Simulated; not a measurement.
# Simulated STM of Fe(110)-(2x1) missing row, part 4 of 4

What would an STM show on Fe(110)-(2x1) missing row at several biases?

Plane-wave DFT, r2SCAN, built-in PAW (the session's first sound run).

So far, work function, upper face (eV): step 2 (relaxing the slab, r2SCAN) 3.76; step 3 (band densities for the images, r2SCAN) 3.75; step 4 (another functional: hamiltonian.xc = "lda") 4.15; step 5 (another functional: hamiltonian.xc = "rpbe") 3.67.

**7. Varying the input**

Level of this step: plane-wave DFT, r2SCAN, built-in PAW; Tersoff-Hamann images.

Another changed input: it repeats the earlier run that gave the images with efield.dipole_correction from true to false and efield.amplitude to 0.05; its output block differs too.

input.yaml

```yaml
crystal:
  lattice:
    - [4.9709858177, 0.0, 0.0]
    - [0.8284976363, 2.3433451873, 0.0]
    - [0.0, 0.0, 23.088189386]
  atoms:
    - { symbol: Fe, position: [0.0, 0.0, 0.3681535983], spin: 2.5 }
    - { symbol: Fe, position: [0.5, 0.0, 0.3681535983], spin: 2.5 }
    - { symbol: Fe, position: [0.25, 0.5, 0.4560511994], spin: 2.5 }
    - { symbol: Fe, position: [0.75, 0.5, 0.4560511994], spin: 2.5 }
    - { symbol: Fe, position: [-0.0091078678, 0.0475719209, 0.5447327241], spin: 2.5 }
    - { symbol: Fe, position: [0.5091078678, -0.0475719209, 0.5447327241], spin: 2.5 }
    - { symbol: Fe, position: [0.25, 0.5, 0.6227881719], spin: 2.5 }
magnetization:
  spin_polarized: true
kpoints:
  mp_grid: { grid: [14, 26, 1] }
hamiltonian:
  xc: r2scan
scf:
  occupations: { method: fermi_dirac, width: 0.05 }
  convergence: { dr2_threshold: 1.0e-09 }
  n_extra_bands: 17
efield:
  axis: 3
  dipole_correction: false
  ramp_position: 0.97
  ramp_width: 0.06
  amplitude: 0.05
output:
  band_densities: [{ e_range: [-0.7, 0] }, { e_range: [0, 0.7] }]
  write_potential: true
  write_density: true
  volumetric_format: npy
```

On the command line:

```
$ dft run input.yaml --threads 8 --pin off --max-ram 12288MiB --backend cpu --events-out ev --progress --plain --runs-dir out
```

Numbers of over 12 decimals in the logs are rounded to 6 here.

Output:

```text
[...]
Crystal: 7 atoms, lattice volume = 268.948 Å³
Basis set: ecut = 500 eV, 6869 PW (Γ), exchange–correlation on 160×80×720 points (64 copies of the dense FFT grid, shifted against one another)
Bands: 73, of which v1, the nominal top of the filled ones, is band 56 counted from 1 (55 counted from 0)
Symmetry: 2 space group operations
k-points: 184 of 364
[...]
Starting moments: Σ|m| = 17.5 μB on 7 of 7 sites
[...]
SCF iter   1: F=—  HF=-31393.023206 eV  |F-HF|=—  |Δ(HF+E_count)|=         —  Δρ=5.02e-2 (↑2.22e-2 ↓5.02e-2)  dr2=1.67e1  dr2_τ=6.38e-2  dr2_m=2.83e0  M=18.584 μB ∫|m|=18.915 μB  β_m=1.00  ethr=3.10e-3  p=-0.000 e·Å  V_vac-E_F(+/−)=8.12/7.06 eV  ⟨swp⟩=10.4  Hψ=140343  notcnv=0  defer=92
[...]
SCF iter  29: F=-31397.074215 eV  HF=-31397.074215 eV  |F-HF|=5.71e-10  |Δ(HF+E_count)|=  5.09e-11  Δρ=1.78e-7 (↑4.43e-8 ↓1.78e-7)  dr2=4.67e-10  dr2_τ=8.25e-13  dr2_m=1.27e-11  M=19.694 μB ∫|m|=21.676 μB  ethr=1.00e-12  p=0.178 e·Å  V_vac-E_F(+/−)=4.73/3.92 eV  ⟨swp⟩=3.6  Hψ=66429  notcnv=0
SCF 1 converged in 29 iterations: F = -31397.074215 eV  dr2 = 4.67e-10
[...]
SCF converged after 29 iterations
[...]
Magnetization: 19.6937 μB (65.8469 up, 46.1531 down)
Absolute magnetization: 21.6803 μB (∫|ρ↑−ρ↓|, with the PAW one-centre terms)
[...]
Per-site moments (μB) at R_I (Å): [(2.960410, 1.025266), (2.960410, 1.025266), (2.846513, 1.025266), (2.775386, 1.009823), (2.825769, 0.975317), (2.825769, 0.975317), (2.987950, 0.975317)]
Free energy (F): -31397.074215 eV
[...]
Internal energy: -31397.026196 eV  (E = F + TS)
E sigma→0 (E₀):  -31397.050206 eV
Entropy (-TS):   -0.048019 eV (-6.860 meV/atom)
Fermi energy:    2.572064 eV
Dipole field:    D = 0.119758 V/Å  (p = 0.177996 e·Å, saw-weighted)
Work function:   not extracted (applied field tilts the vacuum); planar V_es + V_field profile in the machine report
[...]
--- Band table (eV; the first three rows and the last of 368) ---
  k-point 0 ↑: bands = [... 52 lower, 0.4674, 0.4764, 0.5110, 0.5628, 0.5723, 0.6021, 0.6739, 0.6984, ... 13 higher]
  k-point 1 ↑: bands = [... 52 lower, 0.4369, 0.4602, 0.4715, 0.5370, 0.5766, 0.6010, 0.6468, 0.6999, ... 13 higher]
  k-point 2 ↑: bands = [... 52 lower, 0.3556, 0.3952, 0.4239, 0.5155, 0.5607, 0.5777, 0.6175, 0.6989, ... 13 higher]
  k-point 183 ↓: bands = [... 52 lower, 4.1516, 4.5040, 4.5198, 4.7170, 4.8446, 5.1555, 5.2107, 5.3039, ... 13 higher]
--- Band densities, each state counted as filled ---
  window                                       electrons  max residual (eV)  cut levels
  e_range: [-0.7, 0]                 0.755495 + 4.631868             5.1e-6           0
  e_range: [0, 0.7]                  0.741758 + 2.170330             4.1e-4           0
```

Elapsed: 11 min, on 8 threads of Arm Neoverse V2, shared host; peak memory 8.6 GiB.

| quantity | this run | earlier run | difference |
| --- | --- | --- | --- |
| dipole along the normal (e·Å) | 0.1780 | 0.07383 | 0.10 |
| total moment (μB) | 19.69 | 19.71 | -0.014 |
| decay constant at -0.7 V (Å⁻¹) | 1.155 | 1.090 | 0.065 |
| corrugation at -0.7 V, setpoint from 3 Å (Å) | 0.4654 | 0.4749 | -0.0095 |
| corrugation at -0.7 V, setpoint from 3 Å, polarised tip (Å) | 0.5727 | 0.5871 | -0.014 |
| decay constant at +0.7 V (Å⁻¹) | 1.099 | 1.031 | 0.068 |
| corrugation at +0.7 V, setpoint from 3 Å (Å) | 0.6937 | 0.7159 | -0.022 |

The applied field differs between the two, so the dipoles differ in any case.

With the dipole correction off, the periodic images add a field of their own to the typed one.

Besides the dipole, what moves beyond 0.01 in its unit (for the dipole 0.5 % and 5e-5 e·Å, for corrugations under 0.1 Å a tenth of their size): decay constant at +0.7 V (+0.068 Å⁻¹), decay constant at -0.7 V (+0.0651 Å⁻¹), corrugation at +0.7 V, setpoint from 3 Å (-0.0222 Å) and corrugation at -0.7 V, setpoint from 3 Å, polarised tip (-0.0144 Å).

These numbers are not those of the isolated slab.

**8. Outcome**

```
work function                                                       : 3.75 eV
filled states, sample bias -0.2 V, setpoint the mean density at 3 Å : corrugation 0.53 Å, highest over Fe
filled states, sample bias -0.2 V, setpoint the mean density at 5 Å : corrugation 0.19 Å, highest over Fe
filled states, sample bias -0.7 V, setpoint the mean density at 3 Å : corrugation 0.47 Å, highest over Fe
filled states, sample bias -0.7 V, setpoint the mean density at 5 Å : corrugation 0.18 Å, highest over Fe
filled states, sample bias -1.5 V, setpoint the mean density at 3 Å : corrugation 0.47 Å, highest over Fe
filled states, sample bias -1.5 V, setpoint the mean density at 5 Å : corrugation 0.19 Å, highest over Fe
empty states, sample bias +0.2 V, setpoint the mean density at 3 Å  : corrugation 0.54 Å, highest over Fe
empty states, sample bias +0.2 V, setpoint the mean density at 5 Å  : corrugation 0.21 Å, highest 1.2 Å off the nearest upper atom (Fe)
empty states, sample bias +0.7 V, setpoint the mean density at 3 Å  : corrugation 0.72 Å, highest 1.2 Å off the nearest upper atom (Fe)
empty states, sample bias +0.7 V, setpoint the mean density at 5 Å  : corrugation 0.29 Å, highest 1.2 Å off the nearest upper atom (Fe)
empty states, sample bias +1.5 V, setpoint the mean density at 3 Å  : corrugation 0.64 Å, highest 1.2 Å off the nearest upper atom (Fe)
empty states, sample bias +1.5 V, setpoint the mean density at 5 Å  : corrugation 0.18 Å, highest 1.2 Å off the nearest upper atom (Fe)
```

In words: The bright spots lie over Fe in the filled states and over Fe or, by bias and height, over a site between the upper atoms in the empty states, with corrugations from 0.18 to 0.72 Å. Between 3 and 5 Å the density falls as exp(−2κz) with κ from 0.87 to 1.13 Å⁻¹, so the current drops by a factor of 5.8 to 9.5 per ångström. A spin-polarised tip changes the corrugation; over all biases run the largest change is from 0.47 to 0.59 Å. The Tersoff-Hamann model takes an s-wave tip and leaves out forces between tip and sample. The in-plane cell was held at the value typed in, not relaxed. The magnetic order is the one reached from the typed start; other orders were not compared.

[Logs are printed without paths, hosts, clocks, repeated set-up lines and the standing remarks that a program may print on its own settings, such as how far it seeks lower states.]

[Hosts, paths, dates, database ids (printed as entryN), source tags and the programs' standing remarks are cut or masked in the printed files.]
